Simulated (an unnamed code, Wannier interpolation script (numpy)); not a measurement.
# Spin Hall response of 1T PdTe2 monolayer

Wanted: a Wannier model of 1T PdTe2 monolayer with spin–orbit coupling and its spin Hall conductivity.

Calculated with the unnamed code; PBE, plane waves, spinors with spin–orbit coupling; Wannier interpolation.

### Step 1. The starting structure

The cell holds 3 atoms: 1 Pd and 2 Te. Cell: a = 3.800 Å, b = 3.800 Å, c = 16.200 Å, α = 90.0°, β = 90.0°, γ = 120.0°. own sheet built from covalent radii, 13 A of vacuum; start for a relaxation. Vacuum lies along c.

As a file:

```cif
data_structure
_symmetry_space_group_name_H-M 'P 1'
_symmetry_Int_Tables_number 1
_cell_length_a 3.8004
_cell_length_b 3.8004
_cell_length_c 16.2000
_cell_angle_alpha 90.000
_cell_angle_beta 90.000
_cell_angle_gamma 120.000
_cell_volume 202.63
loop_
_atom_site_label
_atom_site_type_symbol
_atom_site_fract_x
_atom_site_fract_y
_atom_site_fract_z
_atom_site_occupancy
Pd1 Pd 0.00000 0.00000 0.50000 1
Te2 Te 0.33333 0.66667 0.59866 1
Te3 Te 0.66667 0.33333 0.40134 1
```

 

### Step 2. Coarse relaxation

The built sheet is only a guess, so atoms and in-plane cell are relaxed first, cheaply: no spin–orbit coupling and a coarse mesh. The height of the cell is held.

File input.yaml:

```yaml
crystal:
  lattice:
    - [3.80044, 0.0, 0.0]
    - [-1.90022, 3.291278, 0.0]
    - [0.0, 0.0, 16.2]
  atoms:
    - { symbol: Pd, position: [0.0, 0.0, 0.5] }
    - { symbol: Te, position: [0.33333333, 0.66666667, 0.59866131] }
    - { symbol: Te, position: [0.66666667, 0.33333333, 0.40133869] }
kpoints:
  mp_grid: { grid: [5, 5, 1] }
scf:
  occupations: { method: fermi_dirac, width: 0.05 }
  max_iter: 100
hamiltonian:
  xc: pbe
relax:
  adjacent_minimum: "off"
  f_tol: 0.05
  max_steps: 40
  cell: { fix: [c, alpha, beta] }
```

The run is started by

```sh
> dft run input.yaml --threads 4 --pin off --max-ram 10240MiB --backend cpu --events-out ev --progress --plain --runs-dir out
```

Numbers of over 12 decimals in the logs are rounded to 6 here.

Output:

```text
Engine: dft, aarch64-unknown-linux-gnu
Pseudopotentials: kind: paw
Pseudopotential: Pd, paw, valence charge 18, recommended cutoff 420 eV (normal), Pd.paw
Pseudopotential: Te, paw, valence charge 16, recommended cutoff 420 eV (normal), Te.paw
Functional definition: PBE
  parameter kappa = 0.804
  parameter beta = 0.066725
  exchange = pbe_x(kappa = kappa, mu = beta*pi^2/3)
[...]
F+E_penalty+E_count = -20933.41284135 eV   max|allowed force component| = 3.512e-4 eV/Å   (the final SCF, on the basis selected at the relaxed cell)
  cell:  # Å, volume = 228.0716 Å³
    - [4.031929, 0, 0]
    - [-2.015964, 3.491753, 0]
    - [0, 0, 16.2]
  atoms:
    - { symbol: Pd, position: [0, 0, 0.5] }
    - { symbol: Te, position: [0.333333, 0.666667, 0.585330] }
    - { symbol: Te, position: [0.666667, 0.333333, 0.414670] }
[key lines of the parts left out:]
SCF converged after 7 iterations
Free energy (F): -20933.412841 eV
Fermi energy:    1.049648 eV
P = ⅓ Tr σ = 0.0012 GPa (0.012 kbar)
```

It took 3.8 s on 4 threads of Arm Neoverse V2, shared host; peak memory 0.5 GiB; 13 s of CPU time.

Step by step:

```tsv
step	energy less that of the first step (eV)	largest force component (eV/Å)	pressure (GPa)	volume (Å³)
1	0.0000	0.2936	0.09	202.63
2	-0.1164	0.1711	0.98	214.95
3	-0.1138	0.4965	0.44	235.71
4	-0.1587	0.0464	0.10	224.91
5	-0.1608	0.0243	-0.03	229.15
6	-0.1613	0.0006	0.00	228.07
7*	-0.1635	0.0004	0.00	228.07
```

Relaxation steps marked * repeat the geometry before them on a plane-wave basis chosen anew for their cell, so energy and pressure can jump there. Relaxation step 3 was tried and not accepted.

The run keeps the 12 symmetry operations that it works with, so distortions that break them were not tested.

```tsv
cell as run	before	after	change
a (Å)	3.800	4.032	+6.1 %
b (Å)	3.800	4.032	+6.1 %
```

The atoms that moved most (Å, along periodic axes as changes of fractional coordinates times the final cell, across vacuum about the mean position):

```tsv
atom	dx	dy	dz	length
Te2	0.000	0.000	-0.216	0.216
Te3	0.000	0.000	0.216	0.216
```

The relaxed structure:

```
Pd Te
1.0
     4.03193    0.00000    0.00000
    -2.01596    3.49175    0.00000
     0.00000    0.00000   16.20000
Pd Te
1 2
Direct
  0.00000 0.00000 0.50000
  0.33333 0.66667 0.58533
  0.66667 0.33333 0.41467
```

### Step 3. Relaxation

A finer mesh and a tighter force limit carry the relaxation on; a new start also renews the basis for the changed cell.

File input.yaml:

```yaml
crystal:
  lattice:
    - [4.0319285563, 0.0, 0.0]
    - [-2.0159642781, 3.491752556, 0.0]
    - [0.0, 0.0, 16.2]
  atoms:
    - { symbol: Pd, position: [0.0, 0.0, 0.5] }
    - { symbol: Te, position: [0.3333333333, 0.6666666667, 0.5853299054] }
    - { symbol: Te, position: [0.6666666667, 0.3333333333, 0.4146700946] }
kpoints:
  mp_grid: { grid: [7, 7, 1] }
scf:
  occupations: { method: fermi_dirac, width: 0.05 }
  max_iter: 100
hamiltonian:
  xc: pbe
relax:
  adjacent_minimum: "off"
  f_tol: 0.01
  max_steps: 60
  cell: { fix: [c, alpha, beta] }
```

Output:

```text
[...]
Crystal: 3 atoms, lattice volume = 228.072 Å³
Basis set: ecut = 420 eV, 4471 PW (Γ), exchange–correlation on 54×54×240 points (8 copies of the dense FFT grid, shifted against one another)
Bands: 30, of which v1, the nominal top of the filled ones, is band 25 counted from 1 (24 counted from 0)
Symmetry: 12 space group operations
[...]
k-points: 8 of 49
[...]
-0.000000       0.000000      -0.001051
  P = ⅓ Tr σ = -0.0057 GPa (-0.057 kbar)
--- Relaxed structure (3 steps of the walk, 2 accepted, 1 SCFs on fresh bases) ---
[...]
cell:  # Å, volume = 227.8516 Å³
    - [4.029983, -2.885366001728912e-11, 0]
    - [-2.014991, 3.490068, 0]
    - [0, 0, 16.2]
  atoms:
    - { symbol: Pd, position: [0, 0, 0.5] }
    - { symbol: Te, position: [0.333333, 0.666667, 0.585039] }
    - { symbol: Te, position: [0.666667, 0.333333, 0.414961] }
[key lines of the parts left out:]
SCF converged after 5 iterations
Free energy (F): -20933.496189 eV
Fermi energy:    1.104711 eV
```

Run time: 2.7 s. Hardware: 4 threads; peak memory 0.51 GiB.

Little changed from the start: no atom moved by 0.005 Å and no cell edge by 0.1 %.

### Step 4. Self-consistent run

Without spin–orbit coupling the spin Hall conductivity of a non-magnetic crystal vanishes, so the run uses two-component states. It also sets the energy scale for the windows of the Wannier step. A path through the zone is solved too, as a test for the model.

File input.yaml:

```yaml
crystal:
  lattice:
    - [4.0299829875, 0.0, 0.0]
    - [-2.0149914937, 3.490067644, 0.0]
    - [0.0, 0.0, 16.2]
  atoms:
    - { symbol: Pd, position: [0.0, 0.0, 0.5] }
    - { symbol: Te, position: [0.3333333333, 0.6666666667, 0.5850391922] }
    - { symbol: Te, position: [0.6666666667, 0.3333333333, 0.4149608078] }
kpoints:
  mp_grid: { grid: [6, 6, 1] }
  band_path:
    path:
      - [0.0, 0.0, 0.0]
      - [0.5, 0.0, 0.0]
      - [0.3333333333, 0.3333333333, 0.0]
      - [0.0, 0.0, 0.0]
    npoints: 15
scf:
  occupations: { method: fermi_dirac, width: 0.05 }
  n_extra_bands: 8
  max_iter: 120
hamiltonian:
  xc: pbe
magnetization:
  noncollinear: true
  spin_orbit: true
output:
  write_bands: true
  eigenvalues: true
checkpoint:
  write: ck
```

Output:

```text
[...]
non-collinear run that drives no moment, with spin-orbit: no starting moment large enough to seed its density (crystal.atoms[].spin), no starting occupations that ask for one, no magnetisation constraint and no magnetic field, so the semilocal B_xc is pinned to zero
Crystal: 3 atoms, lattice volume = 227.852 Å³
Basis set: ecut = 420 eV, 4471 PW (Γ)
Bands: 58, of which v1, the nominal top of the filled ones, is band 50 counted from 1 (49 counted from 0)
Symmetry: 12 space group operations + 12 with time reversal
[...]
k-points: 7 of 36
Projection manifold: j_resolved (fully-relativistic pseudo-atomic orbitals)
[...]
SCF iter   1: F=—  HF=-20944.369570 eV  |F-HF|=—  |Δ(HF+E_count)|=         —  Δρ=8.61e-2  dr2=2.54e1  dr2_m=0.00e0 (ungated)  ethr=3.10e-3  |M|=0.00e0 ∫|m|=0.00e0 μB  |m|>n=0.0e0 m-floor=0.0e0 τ_xc=0.0e0  β_m=0.30  ⟨swp⟩=11.9  Hψ=1172  notcnv=0
[...]
spin=Noncollinear: Resta preconditioning applied to the charge; magnetization (m_x, m_y, m_z) channels mix plain (no charge-response kernel on spin).
SCF iter   2: F=—  HF=-20941.259589 eV  |F-HF|=—  |Δ(HF+E_count)|=    3.11e0  Δρ=2.49e-2  dr2=1.70e0  dr2_m=0.00e0 (ungated)  ethr=3.10e-3  |M|=0.00e0 ∫|m|=0.00e0 μB  |m|>n=0.0e0 m-floor=0.0e0 τ_xc=0.0e0  β_m=0.62  ⟨swp⟩=4.0  Hψ=542  notcnv=0  defer=10
[...]
spin=Noncollinear: LDOS preconditioning applied to the charge; magnetization (m_x, m_y, m_z) channels mix plain (no charge-response kernel on spin).
SCF iter   3: F=—  HF=-20940.983515 eV  |F-HF|=—  |Δ(HF+E_count)|=   2.76e-1  Δρ=5.96e-3  dr2=4.11e-2  dr2_m=0.00e0 (ungated)  ethr=3.10e-3  |M|=0.00e0 ∫|m|=0.00e0 μB  |m|>n=0.0e0 m-floor=0.0e0 τ_xc=0.0e0  β_m=0.74  ⟨swp⟩=3.0  Hψ=317  notcnv=0  defer=2
[...]
SCF iter   8: F=-20940.981249 eV  HF=-20940.981249 eV  |F-HF|=4.47e-8  |Δ(HF+E_count)|=   1.78e-6  Δρ=4.90e-6  dr2=5.59e-8  dr2_m=0.00e0 (ungated)  ethr=2.00e-10  |M|=0.00e0 ∫|m|=0.00e0 μB  |m|>n=0.0e0 m-floor=0.0e0 τ_xc=0.0e0  ⟨swp⟩=6.4  Hψ=794  notcnv=0
SCF 1 converged in 8 iterations: F = -20940.981249 eV  dr2 = 5.59e-8
[...]
NSCF: frozen V_eff on 46 k-points
SCF converged after 8 iterations
Magnetization: |M| = 0.0000 μB,  M = (+0.0000, +0.0000, +0.0000) μB
Absolute magnetization: 0.0000 μB (∫|m|)
  site 0: m = (+0.0000, +0.0000, +0.0000) μB, |m| = 0.0000 μB  (R = 1.12 Å)
  site 1: m = (+0.0000, +0.0000, +0.0000) μB, |m| = 0.0000 μB  (R = 1.12 Å)
  site 2: m = (+0.0000, +0.0000, +0.0000) μB, |m| = 0.0000 μB  (R = 1.12 Å)
Free energy (F): -20940.981249 eV
[...]
Internal energy: -20940.972667 eV  (E = F + TS)
E sigma→0 (E₀):  -20940.976958 eV
Entropy (-TS):   -0.008583 eV (-2.861 meV/atom)
Fermi energy:    1.283699 eV
[...]
--- Band table (eV; the first three rows and the last of 7) ---
  k-point 0: bands = [... 46 lower, 0.8544, 0.8544, 1.2792, 1.2792, 2.3728, 2.3728, 2.8129, 2.8129, ... 4 higher]
  k-point 1: bands = [... 46 lower, 0.4121, 0.4121, 0.8246, 0.8246, 1.4544, 1.4544, 2.4570, 2.4570, ... 4 higher]
  k-point 2: bands = [... 46 lower, -0.5924, -0.5924, -0.0000, -0.0000, 1.5867, 1.5867, 2.4397, 2.4397, ... 4 higher]
  k-point 6: bands = [... 46 lower, -1.0688, -1.0688, -0.9843, -0.9843, 1.4743, 1.4743, 1.6193, 1.6193, ... 4 higher]
```

The job ended after 21 s (4 threads; peak memory 1.2 GiB; 82 s of CPU time).

This step gave:

```
Fermi energy : 1.284 eV
```

The run, held to time reversal, converged; its Fermi energy lies at 1.28 eV on this program's zero.

### Step 5. Topological invariants

The run restarts from the converged density, follows the filled states over planes of the zone, and reads parities where the symmetry of the state allows it.

input.yaml, the sections that differ from step 4:

```yaml
kpoints:
  mp_grid: { grid: [6, 6, 1] }
checkpoint:
  read: ck
output:
  topological_invariants: true
# crystal, scf, hamiltonian, magnetization: as in step 4
```

Output:

```text
[...]
Crystal: 3 atoms, lattice volume = 227.852 Å³
Basis set: ecut = 420 eV, 4471 PW (Γ)
Bands: 58, of which v1, the nominal top of the filled ones, is band 50 counted from 1 (49 counted from 0)
Symmetry: 12 space group operations + 12 with time reversal
[...]
k-points: 7 of 36
[...]
--- Topological invariants of the lowest 50 bands, as many as the electrons (of this functional, at the state reached) ---
  two sampled axes: the sheet's index is ν = 0
  bands 50 and 51 are separated throughout the plane, as estimated from the states at the SCF's k-points
  smallest direct gap kept (no minimum is searched for): 0.4518 eV, known to 8.6e-4 eV, at k = (0.2083, 0.7917, 0.0000) in reciprocal vectors
  plane       ν
  k3 = 0      0
[key lines of the parts left out:]
Converged-ψ floor refinement (derivative, response, wavefunction or occupation consumer): ⟨swp⟩=7.0  Hψ=1710  notcnv=0
SCF converged after 3 iterations
Magnetization: |M| = 0.0000 μB,  M = (+0.0000, +0.0000, +0.0000) μB
Free energy (F): -20940.981249 eV
Fermi energy:    1.283765 eV
```

Wall time 22 s (4 threads); peak memory 1.1 GiB.

Planes of the zone:

```tsv
normal	place	result
b3	centre	ν = 0
```

Odd-parity filled bands at the time-reversal-invariant points:

```tsv
k	odd bands
(0.0, 0.0, 0.0)	24
(0.0, 0.5, 0.0)	24
(0.5, 0.0, 0.0)	24
(0.5, 0.5, 0.0)	24
```

The Z₂ index is 0: no edge states are protected by time reversal. But these bands overlap the next ones in energy by 0.05 eV, so the system conducts: the index belongs to the lowest 50 bands, and no quantised response follows.

(Part 1 of 2 ends here.)

[Logs and program files are shortened in this print: banners, set-up blocks, solver, clock and traceback lines can be left out without a mark of their own.]

[Logs are printed without paths, hosts, clocks, repeated set-up lines and the standing remarks that a program may print on its own settings, such as how far it seeks lower states.]

[Hosts, paths, dates, database ids (printed as entryN), source tags and the programs' standing remarks are cut or masked in the printed files.]

[Where a cell is said to come from a database of computed structures, the database is the Materials Project.]

[Lattice constants of own cells that a recipe calls measured were typed without a cited source.]
